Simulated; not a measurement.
# What other settings do to the phonons of PbF2 monolayer (1T)

Aim: a phonon run on PbF2 monolayer (1T) at the usual settings, then tests of other inputs against it.

Calculated with an electronic-structure code; DFT PBEsol, scalar-relativistic, plane waves, PAW.

**1. The starting structure**

The cell holds 3 atoms: 1 Pb and 2 F. Cell: a = 3.922 Å, b = 3.922 Å, c = 27.600 Å, α = 90.0°, β = 90.0°, γ = 120.0°. Vacuum lies along c.

**2. Linear response at the zone centre**

The cell comes from relaxations at this level that are not shown. The zone centre comes first: it holds the modes that light can see, as far as symmetry allows. The response to a homogeneous field gives the Born charges and the dielectric tensor, and its change with displacement the Raman tensors.

File input.yaml:

```yaml
crystal:
  lattice:
    - [3.9217949026, 0.0, 0.0]
    - [-1.9608974513, 3.3963740141, 0.0]
    - [0.0, 0.0, 27.6]
  atoms:
    - { symbol: Pb, position: [0.0, 0.0, 0.3623188406] }
    - { symbol: F, position: [0.3333333333, 0.6666666667, 0.3980907034] }
    - { symbol: F, position: [0.6666666667, 0.3333333333, 0.3265469778] }
  periodic: [true, true, false]
kpoints:
  mp_grid: { grid: [9, 9, 1] }
hamiltonian:
  xc: pbesol
scf:
  occupations: { method: fixed }
output:
  eigenvalues: true
phonons:
  method: dfpt
  dielectric: true
  raman: true
```

On the command line:

```sh
$ dft run input.yaml --threads 8 --pin off --max-ram 14336MiB --backend cpu --events-out ev --progress --plain --runs-dir out
```

Numbers of over 12 decimals in the logs are rounded to 6 here.

The program printed:

```text
Warning: phonons.dielectric: true without phonons.rigid_motions: the static dielectric tensor ε⁰ will be withheld (ε∞, Z* and the rows of modes are given); for a crystal or a slab, whose only rigid motions are the translations, set phonons.rigid_motions: translations
Warning: crystal.symmetry: narrowed to the stabiliser of the run's FFT grids — unitary ops 12 → 6. A phonons.method: dfpt run fills in the rows of the dynamical matrix that it does not solve by its symmetry operations, which is exact only for operations that map its FFT grids onto themselves: filled in by any other, the frequencies could depend on the order in which like atoms are typed, or, by more than the grids' own error, on where the crystal sits among the grids' points. Excluded: 6 operations. The run can therefore solve more perturbations, solve them on more k-points, or both, and cost more. [rest of the remark cut]
Engine: dft, x86_64-unknown-linux-gnu
Pseudopotentials: kind: paw
Pseudopotential: Pb, paw, valence charge 14, recommended cutoff 420 eV (normal), Pb.paw
Pseudopotential: F, paw, valence charge 7, recommended cutoff 420 eV (normal), F.paw
Functional definition: PBEsol
  exchange = pbesol_x
  correlation = pbesol_c
Crystal: 3 atoms, lattice volume = 367.629 Å³
Basis set: ecut = 420 eV, 7257 PW (Γ), exchange–correlation on 54×54×384 points (8 copies of the dense FFT grid, shifted against one another)
Bands: 18, of which v1, the nominal top of the filled ones, is band 14 counted from 1 (13 counted from 0)
Symmetry: 12 space group operations
k-points: 25 of 81 (irreducible under 2 space group operations, time reversal used)
Non-local potential: Pb, projectors of the file, l = 0: 2, l = 1: 2, l = 2: 2, l = 3: 2
Non-local potential: F, projectors of the file, l = 0: 2, l = 1: 2, l = 2: 1
PAW form: soft (Blöchl's): semilocal exchange-correlation on the pseudo side does not see the compensation charge
PAW frozen core: Pb, regenerated for the run's functional, and the local potential with it (the file was generated under x = pbe(κ = 0.804, μ = 0.219515), c = pbe(β = 0.066725))
PAW frozen core: F, regenerated for the run's functional, and the local potential with it (the file was generated under x = pbe(κ = 0.804, μ = 0.219515), c = pbe(β = 0.066725))
PAW one-centre angular grid: Pb, 590 points (default); XC on 64 Gauss nodes
PAW one-centre angular grid: F, 110 points (default); XC on 64 Gauss nodes
Initial density: superposition of atomic densities (neutral atoms: chi_scale 0, normalization atom), corrected by the library's trained network
Initial wavefunctions: pseudopotential atomic-orbital guess
Functional: x = pbesol(κ = 0.804, μ = 0.123457), c = pbesol(β = 0.046)
SCF iter   1: F=—  HF=-13356.755386 eV  |F-HF|=—  |Δ(HF+E_count)|=         —  Δρ=4.14e-3  dr2=3.97e-2  ethr=1.77e-3  ⟨swp⟩=6.1  Hψ=2410  notcnv=0  defer=49
preconditioner: auto → none  [insulator: Δε(μ)=3.243 eV  Ē_g=16.120 eV  n_scr=14 (ndim 8)  ℏωp=10.2 eV  f_vac=0.826  ε∞_Penn≈1.4]
SCF iter   2: F=—  HF=-13356.751892 eV  |F-HF|=—  |Δ(HF+E_count)|=   3.49e-3  Δρ=2.70e-3  dr2=1.89e-2  ethr=1.42e-4  ⟨swp⟩=3.1  Hψ=1172  notcnv=0  defer=49
SCF iter   3: F=—  HF=-13356.746801 eV  |F-HF|=—  |Δ(HF+E_count)|=   5.09e-3  Δρ=3.07e-4  dr2=2.31e-4  ethr=6.75e-5  ⟨swp⟩=2.9  Hψ=797  notcnv=0  defer=49
SCF iter   4: F=—  HF=-13356.747063 eV  |F-HF|=—  |Δ(HF+E_count)|=   2.61e-4  Δρ=6.16e-5  dr2=1.48e-5  ethr=8.24e-7  ⟨swp⟩=3.2  Hψ=1050  notcnv=0  defer=50
SCF iter   5: F=—  HF=-13356.747071 eV  |F-HF|=—  |Δ(HF+E_count)|=   8.14e-6  Δρ=4.21e-5  dr2=6.38e-6  ethr=5.28e-8  ⟨swp⟩=2.9  Hψ=995  notcnv=0  defer=49
SCF iter   6: F=—  HF=-13356.747067 eV  |F-HF|=—  |Δ(HF+E_count)|=   3.78e-6  Δρ=7.11e-6  dr2=1.73e-7  ethr=2.28e-8  ⟨swp⟩=2.3  Hψ=812  notcnv=0  defer=49
SCF iter   7: F=—  HF=-13356.747139 eV  |F-HF|=—  |Δ(HF+E_count)|=   7.20e-5  Δρ=7.25e-7  dr2=1.52e-9  ethr=6.20e-10  ⟨swp⟩=3.0  Hψ=956  notcnv=0  defer=48
SCF iter   8: F=—  HF=-13356.747139 eV  |F-HF|=—  |Δ(HF+E_count)|=  2.42e-10  Δρ=2.05e-7  dr2=1.10e-10  ethr=1.00e-12  ⟨swp⟩=22.3  Hψ=4875  notcnv=0
SCF iter   9: F=-13356.747139 eV  HF=-13356.747139 eV  |F-HF|=5.46e-11  |Δ(HF+E_count)|=  6.37e-11  Δρ=3.36e-8  dr2=2.72e-12  ethr=1.00e-12  ⟨swp⟩=8.7  Hψ=2750  notcnv=0
SCF 1 converged in 9 iterations: F = -13356.747139 eV  dr2 = 2.72e-12
  greatest PAW one-centre occupation: 0.984 electrons in one spin orbital (limit 2), on the Pb atom at site 0 (counted from 0), in its partial waves of l = 2
NSCF: frozen V_eff on 2 k-points
DFPT response loops at Γ: preconditioner auto → none (the input reference at scf.mixing.eps_inf says where Resta's filter doesn't serve); β = 0.50; Broyden in place of MSR1
── the response to a field inside a basis, on 10×10×1 k-points: an SCF that follows is theirs, and a resumed run solves both again ──
Bands: 15, of which v1, the nominal top of the filled ones, is band 14 counted from 1 (13 counted from 0)
k-points: 30 of 100 (irreducible under 2 space group operations, time reversal used)
Initial density: handed on by an earlier stage of this run
Initial wavefunctions: pseudopotential atomic-orbital guess (no wavefunctions were taken with the density)
Eigensolver: Dense (30 Hₖ)
SCF iter   1: F=—  HF=-13356.745417 eV  |F-HF|=—  |Δ(HF+E_count)|=         —  Δρ=1.56e-4  dr2=2.06e-5  ethr=1.00e-1
preconditioner: auto → none  [insulator: Δε(μ)=3.401 eV  Ē_g=14.168 eV  n_scr=14 (ndim 8)  ℏωp=10.2 eV  f_vac=0.828  ε∞_Penn≈1.5]
SCF iter   2: F=—  HF=-13356.745415 eV  |F-HF|=—  |Δ(HF+E_count)|=   2.00e-6  Δρ=6.16e-5  dr2=1.06e-5  ethr=7.34e-8
SCF iter   3: F=—  HF=-13356.745414 eV  |F-HF|=—  |Δ(HF+E_count)|=   1.21e-6  Δρ=3.97e-5  dr2=1.38e-6  ethr=3.79e-8
SCF iter   4: F=—  HF=-13356.745414 eV  |F-HF|=—  |Δ(HF+E_count)|=   2.44e-9  Δρ=1.62e-5  dr2=2.10e-7  ethr=4.92e-9
SCF iter   5: F=—  HF=-13356.745414 eV  |F-HF|=—  |Δ(HF+E_count)|=   1.59e-8  Δρ=3.38e-6  dr2=8.49e-9  ethr=7.49e-10
SCF iter   6: F=—  HF=-13356.745414 eV  |F-HF|=—  |Δ(HF+E_count)|=   3.91e-9  Δρ=3.70e-7  dr2=1.08e-10  ethr=3.03e-11
SCF iter   7: F=-13356.745414 eV  HF=-13356.745414 eV  |F-HF|=3.09e-11  |Δ(HF+E_count)|=  6.18e-11  Δρ=2.26e-8  dr2=5.29e-13  ethr=1.00e-12
SCF 1 converged in 7 iterations: F = -13356.745414 eV  dr2 = 5.29e-13
DFPT response loops at Γ: mixed as the last ones told, above
DFPT response loops at Γ: mixed as the last ones told, above
DFPT response loops at Γ: mixed as the last ones told, above
SCF converged after 9 iterations
Free energy (F): -13356.747139 eV
Harris-Foulkes:  -13356.747139 eV  (|F-HF|=5.46e-11)
Internal energy: -13356.747139 eV  (E = F + TS)
E sigma→0 (E₀):  -13356.747139 eV
Fermi energy:    -6.861668 eV
--- Per-component energies (eV) ---
  E_band       = -463.299477
  E_kinetic    = 697.056989
  E_local      = -33885.540245  (includes V_loc(G=0)·N_el)
  E_nonlocal   = 499.944357
  E_hartree    = 16510.040425
  E_xc         = -376.673824
  E_vxc        = -335.594921  (∫ρ·V_xc dr)
  E_paw        = -10638.397673  (= ΣΔE_a)
  E_vpaw       = -459.250483  (= ΣTr[D̂ρ^β])
  E_aug_tail   = 0.004039  (compensation charges beyond the density's cutoff)
  E_ewald      = 13836.671791
  E_core_change = 0.147002  (= ΣΔE_core)
  E_smearing   = -0.000000  (= −TS)
  E_closure    = 0.000000  (closes the sum)
  Σ components = -13356.747139   (vs F -13356.747139, Δ=0.00e0)
--- Band table (eV; the first three rows and the last of 25) ---
  k-point 0: bands = [... 10 lower, -9.2756, -9.2756, -8.9511, -8.3962, -3.5046, -0.3195 (-0.3234°), 0.0193, 0.5166]
  k-point 1: bands = [... 10 lower, -9.2536, -9.1781, -8.8960, -8.2245, -3.3196, -0.3657 (-0.3664°), 0.1782, 0.2953]
  k-point 2: bands = [... 10 lower, -9.2063, -9.0725, -8.8455, -7.8056, -2.8636, -0.9443 (-0.9443°), 0.4917, 0.6494]
  k-point 24: bands = [... 10 lower, -9.4178, -8.9151, -8.7996, -7.1589, -1.9607, -1.4276, 0.5066, 1.6155]
  ° read free of the cell's end (the report's vacuum.weakly_bound_levels)
--- Phonons (Γ-DFPT): 6 representative perturbations + reference, on 25 of 81 k-points (Σ response iterations 28) ---
  ASR residual: 1.356e-4 → 0.000e0 eV/Å²; symmetrization residual: 4.889e-5 eV/Å²
  The last average, over the group as it would stand without the narrowing to the FFT grids, took up to 5.610e-6 eV/Å² of the zone centre's force constants
  ASR residual per site (eV/Å²): 1.36e-4 4.91e-5 3.86e-5
  Γ frequencies (cm⁻¹): 0.00 0.00 0.00 98.78 98.78 231.53 231.76 244.77 244.77
  ε∞ (high-frequency dielectric tensor):
        1.377370     0.000000     0.000000
       -0.000000     1.377370     0.000000
        0.000000     0.000000     1.092598
  α∞ (the layer's polarisability for a field applied outside it; Å, Gaussian; ε∞ is over the cell's 27.600 Å):
        0.828832     0.000000     0.000000
       -0.000000     0.828832     0.000000
        0.000000     0.000000     0.203377
  ε⁰ (static dielectric tensor): not given — the deck does not say what the cell's rigid motions are, and on a molecule in a box or a wire the rigid rotations would enter the sum over the modes at Γ. For a crystal or a slab, whose only rigid motions are the translations, set phonons.rigid_motions: translations.
  Born effective charges Z* (e; rows j = field, columns β = displacement):
    site 0:
         3.72337    0.00000    0.00000
        -0.00000    3.72337    0.00000
         0.00000   -0.00000    0.68225
    site 1:
        -1.86169   -0.00000   -0.00000
         0.00000   -1.86169   -0.00000
        -0.00000    0.00000   -0.34113
    site 2:
        -1.86169   -0.00000   -0.00000
        -0.00000   -1.86169   -0.00000
        -0.00000    0.00000   -0.34113
  Z* charge neutrality: 7.641e-5 e pre-enforcement
  k-mesh period / interband length: 35.3 Å / 1.17 Å = 30.09 at k = (0.0000, 0.4444, 0.0000), direct gap 4.653 eV — 14 or more, which is no proof of convergence; an axis of the mesh has one division: compare the results on two meshes, or along an axis of vacuum in a longer cell
  Raman tensors (in the event stream and the table raman_tensors.tsv): an entry may err by 1.4e-2 Å², one of the second-order susceptibility by 8.1e-21 pm/V (basis, points and sum rule); their sum over the sites missed zero by 2.220e-16 Å² ahead of its enforcement
  optical modes at Γ without the LO–TO term, one row a degenerate level:
      ω (cm⁻¹)  modes    IR ((D/Å)²/amu)  static Raman (Å⁴/amu)  depolarisation
         98.78      2            19.9224                 0.0000               —
        231.53      1             0.3345                 0.0000               —
        231.76      1             0.0000                 5.2185           0.061
        244.77      2             0.0000                 7.7556           0.750
```

Wall time 72 s (8 threads of Intel Xeon Platinum 8488C (Sapphire Rapids), shared host); peak memory 3.5 GiB; 8.3 min of CPU time.

Reading the cycles: dr2 is the Hartree energy of the density residual (eV), the measure of convergence; HF is the Harris–Foulkes estimate of the energy, which meets the free energy F at convergence.

This step gave:

| Property | Result |
| --- | --- |
| gap on the k-mesh | 3.357 eV |
| sum-rule residual before enforcement | 1.36e-4 eV/Å² |
| miss of the charge sum rule | 7.64e-5 e |
| point group | -3m |
| area per atom | 4.44 Å² |
| highest optical mode at the zone centre (no LO-TO term) | 244.8 cm⁻¹ |
| lowest optical zone-centre mode | 98.78 cm⁻¹ |
| largest Born charge (third of the trace) | 2.710 e |

Without the LO-TO term. Patterns of degenerate modes are one choice out of their space. The modes at Γ (shares of kinetic energy by element, %):

```csv
mode,frequency (cm⁻¹),symmetry,Pb %,F %
1,0.0,acoustic,85,15
2,0.0,acoustic,85,15
3,0.0,acoustic,85,15
4,98.8,Eu,15,85
5,98.8,Eu,15,85
6,231.5,A2u,15,85
7,231.8,A1g,0,100
8,244.8,Eg,0,100
9,244.8,Eg,0,100
```

Displacements in mode 5 (98.8 cm⁻¹), the largest set to 1:
```
Pb1 -0.18  0.00  0.00
F2   1.00  0.00  0.00
F3   1.00  0.00  0.00
```

Displacements in mode 7 (231.8 cm⁻¹), the largest set to 1:
```
Pb1  0.00  0.00  0.00
F2   0.00  0.00 -1.00
F3   0.00  0.00  1.00
```

Before it was imposed, the acoustic sum rule was missed by 1.4e-4 eV/Å² and the charge sum rule by 7.6e-5 e. Small misses are needed for a sound result but don't prove that mesh and cutoff are converged. The lowest optical mode is real, 98.8 cm⁻¹.

**3. The dispersion**

Stability and thermal properties need the whole zone. Linear response on a 3×3×1 q mesh gives force constants as far as a supercell of that size would, and the tensors from the zone-centre run are typed in so that the long-range dipole term is interpolated apart.

input.yaml, the sections that differ from step 2:

```yaml
phonons:
  method: dfpt
  qmesh: [3, 3, 1]
  temperatures: { t_max: 1000, t_step: 50 }
  qpath:
    path:
      - [0.0, 0.0, 0.0]
      - [0.5, 0.0, 0.0]
      - [0.33333333, 0.33333333, 0.0]
      - [0.0, 0.0, 0.0]
    npoints: 10
  isolated: true
  non_analytic_term:
    high_frequency_dielectric_tensor: [[1.3774, 0.0, 0.0], [0.0, 1.3774, 0.0], [0.0, 0.0, 1.0926]]
    born_effective_charges:
      - { species: Pb, tensor: [[3.7234, 0.0, 0.0], [0.0, 3.7234, 0.0], [0.0, 0.0, 0.6823]] }
      - { species: F, tensor: [[-1.8617, 0.0, 0.0], [0.0, -1.8617, 0.0], [0.0, 0.0, -0.3411]] }
      - { species: F, tensor: [[-1.8617, 0.0, 0.0], [0.0, -1.8617, 0.0], [0.0, 0.0, -0.3411]] }
    source: "zone-centre run at this cell"
# crystal, kpoints, hamiltonian, scf, output: as in step 2
```

The program printed:

```text
Warning: phonons: the dynamical matrix that this run interpolates holds no multipole term above the dipole-dipole one, and a site of this crystal is no centre of inversion, so its interpolated transverse optical and acoustic branches and sound speeds can stay off near Gamma, and the density of states and the thermodynamics with them. What a run solves at a wave vector of phonons.qpoints, Gamma apart, where the deck admits one, is free of this, and under fd what a larger phonons.supercell samples
[...]
Crystal: 3 atoms, lattice volume = 367.629 Å³
Basis set: ecut = 420 eV, 7257 PW (Γ), exchange–correlation on 54×54×384 points (8 copies of the dense FFT grid, shifted against one another)
Bands: 18, of which v1, the nominal top of the filled ones, is band 14 counted from 1 (13 counted from 0)
Symmetry: 12 space group operations
k-points: 12 of 81 (irreducible under 6 space group operations, time reversal used)
[...]
SCF iter   1: F=—  HF=-13356.755423 eV  |F-HF|=—  |Δ(HF+E_count)|=         —  Δρ=4.14e-3  dr2=3.98e-2  ethr=1.77e-3  ⟨swp⟩=6.1  Hψ=1153  notcnv=0  defer=23
[...]
SCF iter   9: F=-13356.747139 eV  HF=-13356.747139 eV  |F-HF|=3.64e-12  |Δ(HF+E_count)|=  2.91e-11  Δρ=2.94e-8  dr2=1.38e-12  ethr=1.00e-12  ⟨swp⟩=18.9  Hψ=2257  notcnv=0
SCF 1 converged in 9 iterations: F = -13356.747139 eV  dr2 = 1.38e-12
[...]
NSCF: frozen V_eff on 12 k-points
[...]
DFPT response loops at q = (0, 0, 0) (fractional): preconditioner auto → none (the input reference at scf.mixing.eps_inf says where Resta's filter doesn't serve); β = 0.50; Broyden in place of MSR1
[...]
SCF converged after 9 iterations
Free energy (F): -13356.747139 eV
[...]
Internal energy: -13356.747139 eV  (E = F + TS)
E sigma→0 (E₀):  -13356.747139 eV
Fermi energy:    -6.861667 eV
[...]
--- Band table (eV; the first three rows and the last of 12) ---
  k-point 0: bands = [... 10 lower, -9.2756, -9.2756, -8.9511, -8.3962, -3.5046, -0.3195 (-0.3234°), 0.0193, 0.5166]
  k-point 1: bands = [... 10 lower, -9.2536, -9.1781, -8.8960, -8.2245, -3.3196, -0.3657 (-0.3664°), 0.1782, 0.2953]
  k-point 2: bands = [... 10 lower, -9.2063, -9.0725, -8.8455, -7.8056, -2.8636, -0.9443 (-0.9443°), 0.4917, 0.6494]
  k-point 11: bands = [... 10 lower, -9.6674, -8.8011, -8.8011, -6.8617, -1.3854, -0.7318, -0.7318, 3.1463]
  ° read free of the cell's end (the report's vacuum.weakly_bound_levels)
--- Phonons (Γ-DFPT): 6 representative perturbations + reference (Σ response iterations 26) ---
  ASR residual: 7.847e-5 → 0.000e0 eV/Å²; symmetrization residual: 4.372e-6 eV/Å²
[...]
ASR residual per site (eV/Å²): 7.85e-5 3.41e-5 3.32e-5
  Γ frequencies (cm⁻¹): 0.00 0.00 0.00 98.78 98.78 231.53 231.76 244.77 244.77
--- Phonons (arbitrary-q DFPT): 3 irreducible q on the 3×3×1 mesh ---
  q = [0.0000, 0.0000, 0.0000] (star 1, of the zone-centre solve; hermiticity 1.38e-6, symmetrization 7.01e-13, taken by the last average 2.03e-7): -0.00 -0.00 0.00 98.78 98.78 231.53 231.76 244.77 244.77
  q = [0.0000, 0.3333, 0.0000] (star 6, 9 solved perturbations on 45 of 81 k-point pairs; hermiticity 9.71e-7, symmetrization 7.82e-11, taken by the last average 1.25e-7): -26.53 47.15 87.65 97.22 143.98 197.83 204.32 217.29 318.90
  q = [0.3333, 0.3333, 0.0000] (star 2, 6 solved perturbations in 192 linear systems a pass and spin channel, the states on 45 of 81 k-point pairs; hermiticity 1.09e-6, symmetrization 1.48e-7, taken by the last average 1.93e-7): -57.35 92.39 92.39 94.77 159.67 159.67 190.94 190.94 316.22
  sum rule: each row above includes the acoustic sum rule's correction from the zone centre's row sums; it moved no ω² by more than (0.70 cm⁻¹)²
  mesh force constants: q→R imaginary residual 1.65e-16; ASR residual 7.847e-5 → 0.000e0 eV/Å²; symmetrization residual 4.441e-15 eV/Å²
  interpolated dispersion: 31 rows × 9 modes
  density of states and harmonic sums: on the 18×18×1 q-mesh, interpolated from the force constants of a 3×3×1 supercell (with the dipole–dipole term of supplied tensors)
  largest difference from the sums on the solved wave vectors: F 1.54e-1 eV, S 1.95e-4 and C_V 4.09e-5 eV/K
  zero-point energy: 0.081601 eV/cell   skipped modes (ω ≤ 0): 29, of them read as no rigid motion or as one in doubt: 26 (7.377e-1 modes/cell left out, lowest -68.70 cm⁻¹)   left out of the sums: 8.30e-2 of the cell's modes: C_V's classical limit lies that fraction below 3 k_B per atom; for a crystal, a wire or a layer, F and S can be off by more, and a phonons.interpolated_qmesh denser along its periods is the remedy for the sampling
```

Run time: 50 s. Hardware: 8 threads; peak memory 1.6 GiB.

Numbers from this step:

- sum-rule residual before enforcement: 7.85e-5 eV/Å²
- lowest frequency on the path: -68.70 cm⁻¹
- highest frequency on the path or at a solved wavevector: 339.6 cm⁻¹
- lowest mode on the q mesh (acoustic modes at Γ apart): -57.35 cm⁻¹

Frequencies (cm⁻¹) solved at each irreducible wavevector; negative means imaginary. Frequencies by wavevector, by row:

```csv
q in reciprocal lattice units,star,mode 1,mode 2,mode 3,mode 4,mode 5,mode 6,mode 7,mode 8,mode 9
0 0 0,1,0,0,0,98.8,98.8,231.5,231.8,244.8,244.8
0 0.3333 0,6,-26.5,47.1,87.7,97.2,144,197.8,204.3,217.3,318.9
0.3333 0.3333 0,2,-57.4,92.4,92.4,94.8,159.7,159.7,190.9,190.9,316.2
```

Symmetry leaves 3 wavevectors to solve. The lowest mode among them, the acoustic zeros apart, lies at q = (0.333, 0.333, 0) and is imaginary, 57.4i cm⁻¹, so the energy falls along it. Between them the interpolated path dips to 69i cm⁻¹.

(Part 1 of 2 ends here.)

[Logs are printed without paths, hosts, clocks, repeated set-up lines and the standing remarks that a program may print on its own settings, such as how far it seeks lower states.]

[Hosts, paths, dates, database ids (printed as entryN), source tags and the programs' standing remarks are cut or masked in the printed files.]
